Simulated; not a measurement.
# Simulated STM of 1T-SnI2, 2 layers, AA, part 2 of 2

Aim: Tersoff-Hamann images and vacuum spectra of 1T-SnI2, 2 layers, AA.

Plane-wave DFT, PBE-D3(BJ), built-in PAW (the session's first sound run).

So far. Step 2 (Relaxation): The lattice constant a goes from 4.590 to 4.468 Å. Step 3 (Band densities for the images): Over the biases and setpoints the corrugation runs from 0.021 to 0.83 Å.

## 4. Varying the input

A run with a changed input: it repeats the earlier run that gave the images with kpoints.mp_grid.grid from [18, 18, 1] to [4, 4, 1]; its output block differs too.

File input.yaml:

```yaml
crystal:
  lattice:
    - [4.4679479249, 0.0, 0.0]
    - [-2.2339739624, 3.8693564057, 0.0]
    - [0.0, 0.0, 27.7511180663]
  atoms:
    - { symbol: I, position: [0.6666666667, 0.3333333333, 0.3062939655] }
    - { symbol: Sn, position: [0.0, 0.0, 0.3739413086] }
    - { symbol: I, position: [0.3333333333, 0.6666666667, 0.4414664047] }
    - { symbol: I, position: [0.6666666667, 0.3333333333, 0.5585335953] }
    - { symbol: Sn, position: [0.0, 0.0, 0.6260586914] }
    - { symbol: I, position: [0.3333333333, 0.6666666667, 0.6937060345] }
kpoints:
  mp_grid: { grid: [4, 4, 1] }
hamiltonian:
  xc: pbe
  dispersion: d3bj
scf:
  occupations: { method: fermi_dirac, width: 0.05 }
  convergence: { dr2_threshold: 1.0e-09 }
  n_extra_bands: 13
efield:
  axis: 3
  dipole_correction: true
  ramp_position: 0.97
  ramp_width: 0.06
output:
  band_densities: [{ e_range: [-1.5, 0] }, { e_range: [0, 1.5] }]
  write_potential: true
  write_density: true
  volumetric_format: npy
```

On the command line:

```sh
$ dft run input.yaml --threads 2 --pin off --max-ram 3072MiB --backend cpu --events-out ev --progress --plain --runs-dir out
```

It took 6 s on 2 threads of Intel Xeon Platinum 8488C (Sapphire Rapids), shared host; peak memory 0.71 GiB; 11 s of CPU time.

```
                                    quantity  this run  earlier run  difference
          ionisation energy, upper face (eV)     5.823        5.777       0.046
          electron affinity, upper face (eV)     3.803        3.807     -0.0044
                      gap on the k-mesh (eV)     2.020        1.970       0.050
              decay constant at -1.5 V (Å⁻¹)     1.383        1.336       0.046
corrugation at -1.5 V, setpoint from 3 Å (Å)    0.9245       0.8261       0.098
              decay constant at +1.5 V (Å⁻¹)    0.9548       0.9296       0.025
corrugation at +1.5 V, setpoint from 3 Å (Å)    0.3617       0.2735       0.088
```

What moves beyond 0.01 in its unit (for the dipole 0.5 % and 5e-5 e·Å, for corrugations under 0.1 Å a tenth of their size): corrugation at -1.5 V, setpoint from 3 Å (+0.0984 Å), corrugation at +1.5 V, setpoint from 3 Å (+0.0882 Å), gap on the k-mesh (+0.05 eV), decay constant at -1.5 V (+0.0462 Å⁻¹) and ionisation energy, upper face (+0.0456 eV), among others.

The change shows in the results, which are not taken further.

## 5. The same run with other settings: accuracy = "high"

Another changed input: it repeats the earlier run that gave the images with accuracy to high; its output block differs too.

Edit input.yaml of step 4 so:

```diff
@@ -13,3 +13,3 @@
 kpoints:
-  mp_grid: { grid: [4, 4, 1] }
+  mp_grid: { grid: [18, 18, 1] }
 hamiltonian:
@@ -31 +31,2 @@
   volumetric_format: npy
+accuracy: high
```

Wall time 57 s (2 threads); peak memory 1.5 GiB; 1.9 min of CPU time.

Numbers from this step:

| Quantity | Value |
| --- | --- |
| dipole along the normal | 2.11e-5 e·Å |
| decay constant at +1.5 V | 0.9295 Å⁻¹ |

Tip height over the top atom over a1 and a2. Constant current at the density 4.285e-05 e/Å^3, sample bias -1.5 V.

Ten even steps from '_' (2.47 Å) to '@' (3.30 Å):
```
::::--==++**############**++==--::::
::--++**####%%%%%%%%%%####**++--::::
--==**##%%%%@@@@@@@@%%%%##**==------
==++##%%%%@@@@@@@@@@%%%%##++==------
++**##%%@@@@@@@@@@@@%%##**++==----==
**##%%@@@@@@@@@@@@@@%%##**==------==
**##%%@@@@@@@@@@@@%%##**++==----==++
**##%%@@@@@@@@@@%%##**++==--::--==++
####%%@@@@@@@@%%####++==--::::--==++
**##%%%%%%%%%%##**++==--......--==++
**####%%%%####**++==--..____..--==++
****######****++==--..______..--==++
++++****++++====--::..____..::--====
====++======----::::......::::----==
------------------------------------
::::::--------==============--------
::::::----====++++++++++++====----::
::::::--==++******##******++==--::::
```
Columns: a1 from 0 to 0.944; rows upwards: a2 from 0 to 0.944.

Tip height over the top atom over a1 and a2. Constant current at the density 4.941e-05 e/Å^3, sample bias +1.5 V.

Values in Å, 12 rows by 16 columns, each cell a mean:
```
2.91 2.93 2.95 2.98 3.01 3.04 3.06 3.07 3.07 3.06 3.03 3.01 2.97 2.95 2.92 2.91
2.93 2.96 2.99 3.03 3.06 3.09 3.11 3.11 3.10 3.08 3.05 3.01 2.98 2.94 2.92 2.92
2.97 3.00 3.05 3.08 3.12 3.14 3.14 3.14 3.12 3.09 3.05 3.00 2.97 2.94 2.93 2.94
2.99 3.04 3.08 3.12 3.14 3.15 3.15 3.14 3.11 3.07 3.03 2.99 2.95 2.93 2.93 2.95
3.02 3.06 3.10 3.13 3.14 3.15 3.14 3.11 3.08 3.03 2.99 2.95 2.93 2.92 2.94 2.97
3.03 3.07 3.10 3.12 3.13 3.12 3.10 3.08 3.03 2.99 2.95 2.92 2.91 2.92 2.95 2.98
3.02 3.05 3.07 3.08 3.08 3.07 3.04 3.01 2.97 2.94 2.91 2.90 2.90 2.92 2.95 2.98
3.00 3.02 3.04 3.04 3.03 3.02 2.99 2.96 2.93 2.91 2.89 2.89 2.90 2.92 2.95 2.98
2.97 2.98 2.98 2.98 2.97 2.96 2.94 2.92 2.91 2.90 2.89 2.90 2.91 2.92 2.94 2.95
2.94 2.95 2.95 2.94 2.94 2.93 2.93 2.92 2.92 2.92 2.92 2.92 2.92 2.93 2.93 2.94
2.92 2.92 2.92 2.92 2.93 2.94 2.95 2.96 2.97 2.97 2.96 2.95 2.94 2.93 2.93 2.92
2.91 2.91 2.92 2.94 2.96 2.98 3.00 3.01 3.01 3.01 3.00 2.98 2.96 2.94 2.92 2.91
```
Columns: a1 from 0 to 0.944; rows upwards: a2 from 0 to 0.944.

```
                                    quantity  this run  earlier run  difference
          ionisation energy, upper face (eV)     5.777        5.777     -1.1e-4
          electron affinity, upper face (eV)     3.807        3.807     -9.7e-5
                      gap on the k-mesh (eV)     1.970        1.970     -9.6e-6
              decay constant at -1.5 V (Å⁻¹)     1.336        1.336     -2.4e-5
corrugation at -1.5 V, setpoint from 3 Å (Å)    0.8264       0.8261      3.0e-4
              decay constant at +1.5 V (Å⁻¹)    0.9295       0.9296     -5.4e-5
corrugation at +1.5 V, setpoint from 3 Å (Å)    0.2757       0.2735      0.0021
```

Nothing in the table moves by 0.01 in its unit.

## 6. Outcome

* ionisation energy, upper face: 5.78 eV
* filled states, sample bias -1.5 V, setpoint the mean density at 3 Å: corrugation 0.83 Å, highest over I
* filled states, sample bias -1.5 V, setpoint the mean density at 4.5 Å: corrugation 0.33 Å, highest over I
* filled states, sample bias -2.5 V, setpoint the mean density at 3 Å: corrugation 0.75 Å, highest over I
* filled states, sample bias -2.5 V, setpoint the mean density at 4.5 Å: corrugation 0.35 Å, highest over I
* empty states, sample bias +1 V, setpoint the mean density at 3 Å: corrugation 0.20 Å, highest over Sn
* empty states, sample bias +1 V, setpoint the mean density at 4.5 Å: corrugation 0.021 Å, highest over Sn
* empty states, sample bias +1.5 V, setpoint the mean density at 3 Å: corrugation 0.27 Å, highest over I
* empty states, sample bias +1.5 V, setpoint the mean density at 4.5 Å: corrugation 0.10 Å, highest over I
* empty states, sample bias +2.5 V, setpoint the mean density at 3 Å: corrugation 0.61 Å, highest over I
* empty states, sample bias +2.5 V, setpoint the mean density at 4.5 Å: corrugation 0.24 Å, highest over I

What this shows: The bright spots lie over I in the filled states and over Sn or, by bias and height, over I in the empty states, with corrugations from 0.021 to 0.83 Å. Atoms moved by up to 1.9 Å in the relaxation, so the end structure is to be read from its coordinates and not from the name. Between 3 and 5 Å the density falls as exp(−2κz) with κ from 0.93 to 1.41 Å⁻¹, so the current drops by a factor of 6.4 to 17 per ångström. Biases count from the Fermi level of the run, which lies in the gap, so windows that don't reach a band edge give no image. The Tersoff-Hamann model takes an s-wave tip and leaves out forces between tip and sample. Spin-orbit coupling is left out, which matters for the bands of elements this heavy.

[Logs are printed without paths, hosts, clocks, repeated set-up lines and the standing remarks that a program may print on its own settings, such as how far it seeks lower states.]

[Hosts, paths, dates, database ids (printed as entryN), source tags and the programs' standing remarks are cut or masked in the printed files.]
